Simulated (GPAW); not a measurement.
## MoSeS (2H monolayer (Janus)): changed settings of a GW run in GPAW

A base run on MoSeS (2H monolayer (Janus)), then changed inputs.

Calculated with GPAW 26.7.0; PBE and many-body steps on it, plane waves.

## Step 1: The starting structure

The cell holds 3 atoms: 1 Mo, 1 S and 1 Se. Cell: a = 3.249 Å, b = 3.249 Å, c = 14.500 Å, α = 90.0°, β = 90.0°, γ = 120.0°. Vacuum lies along c.

Coordinates:

```
Mo S Se
1.0
     3.24928    0.00000    0.00000
    -1.62464    2.81396    0.00000
     0.00000    0.00000   14.50000
Mo S Se
1 1 1
Direct
  0.33333 0.66667 0.50401
  0.66667 0.33333 0.60949
  0.66667 0.33333 0.38650
```

The structure was relaxed with PBE. The runs that relaxed it are not among those shown.

## Step 2: Base

This step: GPAW 26.7.0; G0W0 on PBE, plane waves, PAW.

Now the one-shot GW correction: screening in the RPA, then the self-energy of the levels asked for.

Input file run.py:

```python
import json
import numpy as np
from gpaw.mpi import world
from gpaw.response.g0w0 import G0W0

gw = G0W0('full.gpw',
    filename='gw',
    kpts=[0, 6],
    bands=(11, 15),
    ecut=24,
    nbands=35,
    truncation='2D',
    integrate_gamma='sphere',
    q0_correction=True,
    frequencies={'type': 'nonlinear', 'domega0': 0.15, 'omega2': 15.0},
    eta=0.1,
    nblocksmax=True)
gw.calculate()
res = {mode: {k: v for k, v in r.items() if k != 'sigma_eskwn'}
       for mode, r in gw.all_results.items()}

if world.rank == 0:
    with open('result.json', 'w') as f:
        json.dump(res, f, default=lambda x: x.tolist())
```

Command:

```console
mpirun -n 8 gpaw python run.py
```

Numbers of over 12 decimals in the logs are rounded to 6 here.

What it wrote:

```text
Using integrator: PointIntegrator
NonLinearFrequencyDescriptor(from 0.000 to 79.704 eV, 167 points)
Nonperiodic BCs:  [False False  True]
Using integrator: PointIntegrator
NonLinearFrequencyDescriptor(from 0.000 to 79.704 eV, 167 points)
Nonperiodic BCs:  [False False  True]
Applying analytical 2D correction to W:
    Evaluating Gamma point contribution to W on a 19x19x1 grid
  ___  _ _ _
 |   || | | |
 | | || | | |
 |__ ||_____|
 |___|

BZ k-points: Symmetries present (total): 6

  [... matrices ...]
81 k-points: 9 x 9 x 1 Monkhorst-Pack grid
12 k-points in the irreducible part of the Brillouin zone
       k-points in crystal coordinates                weights
   0:     0.00000000    0.00000000    0.00000000          1/81
   1:     0.11111111    0.00000000    0.00000000          6/81
   2:     0.22222222   -0.11111111    0.00000000          6/81
   3:     0.22222222    0.00000000    0.00000000          6/81
   4:     0.33333333   -0.11111111    0.00000000         12/81
   5:     0.33333333    0.00000000    0.00000000          6/81
   6:     0.33333333    0.33333333    0.00000000          2/81
   7:     0.44444444   -0.22222222    0.00000000          6/81
   8:     0.44444444   -0.11111111    0.00000000         12/81
   9:     0.44444444    0.00000000    0.00000000          6/81
          ...
  11:     0.44444444    0.44444444    0.00000000          6/81

Distributing spins, k-points and bands (1 x 2 x 4) over 2 processes
Number of blocks: 4

Quasi particle states:
k-points (IBZ indices): [0, 6]
Band range: (11, 15)
  [... matrices ...]
Computational parameters:
Plane wave cut-off: 24 eV
Number of bands: 35
Coulomb cutoff: 2D
Broadening: 0.1 eV

fxc modes: GW
Kernel: RPA
Using full-frequency real axis integration
Summing all q:

Calculating screened Coulomb potential
2D Coulomb truncation
NonLinearFrequencyDescriptor(from 0.000 to 79.704 eV, 167 points)
Removing empty qpoint cache files...

Calculating chi0 body with:
    Ground state adapter containing:
    Number of spins: 1
    Number of kpoints: 81
    Number of irreducible kpoints: 12
    Number of completely occupied states: 13
    Number of partially occupied states: 13
    Occupied states memory: 3.65625 M / cpu

    Linear response parametrization:
    q_c: [0.0, 0.0, 0.0]
    Number of frequency points: 167
    Planewave cutoff: 24.0
    Number of bands: 35
    Number of planewaves: 41
    Broadening (eta): 0.1
    comm.size: 8
    kncomm.size: 2
    blockcomm.size: 4

    Memory estimate of potentially large arrays:
        chi0_wGG: 1.070889 M / cpu
Integrating chi0 body.

Symmetries of q_c:
    Direct symmetries (Uq -> q): 6
    Indirect symmetries (TUq -> q): 6
In total 12 allowed symmetries.

  [... matrices ...]
12 groups of equivalent kpoints. 85.185185% reduction.

Integral kind: spectral function
Integrating chi0 head and wings.

Symmetries of q_c:
    Direct symmetries (Uq -> q): 6
    Indirect symmetries (TUq -> q): 6
In total 12 allowed symmetries.

  [... matrices ...]
12 groups of equivalent kpoints. 85.185185% reduction.

Integral kind: spectral function wings

Calculating chi0 body with:
    Ground state adapter containing:
    Number of spins: 1
    Number of kpoints: 81
    Number of irreducible kpoints: 12
    Number of completely occupied states: 13
    Number of partially occupied states: 13
    Occupied states memory: 3.65625 M / cpu

[... the further q-points ...]

Results:
f:      Occupation numbers
eps:     KS-eigenvalues [eV]
vxc:     KS vxc [eV]
exx:     Exact exchange [eV]
sigma:   Self-energies [eV]
dsigma:  Self-energy derivatives
Z:       Renormalization factors
qp:      QP-energies [eV]

k-point 0 (0): (0.000, 0.000, 0.000)                GW
band       f     eps     vxc     exx   sigma  dsigma       Z      qp
                                                                   GW
  11   1.000  -1.078 -18.738 -20.037   2.283  -0.359   0.736  -0.354
  12   1.000   0.087 -17.568 -18.502   1.836  -0.360   0.735   0.750
  13   0.000   2.894 -18.496 -13.828  -2.339  -0.359   0.736   4.608
  14   0.000   2.894 -18.496 -13.828  -2.339  -0.359   0.736   4.608

k-point 1 (6): (0.333, 0.333, 0.000)                GW
band       f     eps     vxc     exx   sigma  dsigma       Z      qp
                                                                   GW
  11   1.000  -1.975 -16.807 -19.620   3.243  -0.421   0.704  -1.673
  12   1.000   0.091 -18.744 -19.014   1.445  -0.356   0.737   0.957
  13   0.000   1.646 -20.466 -16.164  -1.829  -0.360   0.736   3.466
  14   0.000   2.924 -18.027 -13.037  -2.701  -0.354   0.739   4.615
```

Elapsed: 31 s, on 8 MPI ranks of Intel Xeon Platinum 8375C at 2.90GHz (Ice Lake), shared host; peak memory 3.2 GiB; 4.1 min of CPU time.

Numbers from this step:

```yaml
g0w0_gap_on_the_points_computed: 2.509 eV
least_direct_g0w0_gap_on_the_computed_points: 2.509 eV
z_at_the_valence_top: 0.7373
z_at_the_conduction_bottom: 0.7355
starting_gap_on_the_mesh: 1.556 eV
k_of_the_valence_top: 0.3333, 0.3333, 0
k_of_the_conduction_bottom: 0.3333, 0.3333, 0
```

The gap on the mesh goes from 1.56 eV to 2.51 eV, a correction of +0.95 eV.

## Step 3: Point off the mesh

Changes to run.py since step 2:

```diff
@@ -7,6 +7,6 @@
     filename='gw',
-    kpts=[0, 6],
+    kpts=[[0.137, 0.291, 0]],
     bands=(11, 15),
-    ecut=24,
-    nbands=35,
+    ecut=32,
+    nbands=54,
     truncation='2D',
```

Command:

```console
mpirun -n 8 gpaw python run.py
```

What it wrote:

```text

--- the script ended with ---
AssertionError
```

Run time: 17 s. Hardware: 8 MPI ranks; peak memory 1.5 GiB.

The run stopped with an error after 17 s.

The fault put into this input: point off the mesh.

## Step 4: Side by side

Times are wall times on 8 MPI ranks of Intel Xeon Platinum 8375C at 2.90GHz (Ice Lake), shared host, good to a factor of about two.

```tsv
run	mesh	bands	screening cutoff (eV)	DFT gap (eV)	gap on the mesh (eV)	direct (eV)	time
base	9×9×1	35	24	1.556	2.509	2.509	31 s
```

## Step 5: What came out

```json
{
  "base": "2.509 eV",
  "known limits": "not at the basis limit; no spin-orbit coupling"
}
```

Bands and cutoff are finite, so the gap is not at the basis limit. The miss can reach some tenths of an eV and take either sign; the mesh is an error of its own. These stock PAW sets were not made for GW; the filled d or f shell of Se lies in the frozen core, which bears on start and correction. In the G0W0 run levels were corrected at 2 k points alone, so a gap called «on the mesh» is the least over those, and an edge elsewhere would be missed. Mesh or cutoff lie under what a gap needs, so these runs test behaviour and cost; their gaps are not to be quoted. The many-body steps are scalar-relativistic: spin-orbit coupling is not in them.

[Paths, hosts, dates, memory and timing lines, banners, echoed tables and standing remarks are left out of the program output.]

[Logs are printed without paths, hosts, clocks, repeated set-up lines and the standing remarks that a program may print on its own settings, such as how far it seeks lower states.]

[Runs of the session that timed out or met a known fault of the program may be left out.]

[Hosts, paths, dates, database ids (printed as entryN), source tags and the programs' standing remarks are cut or masked in the printed files.]
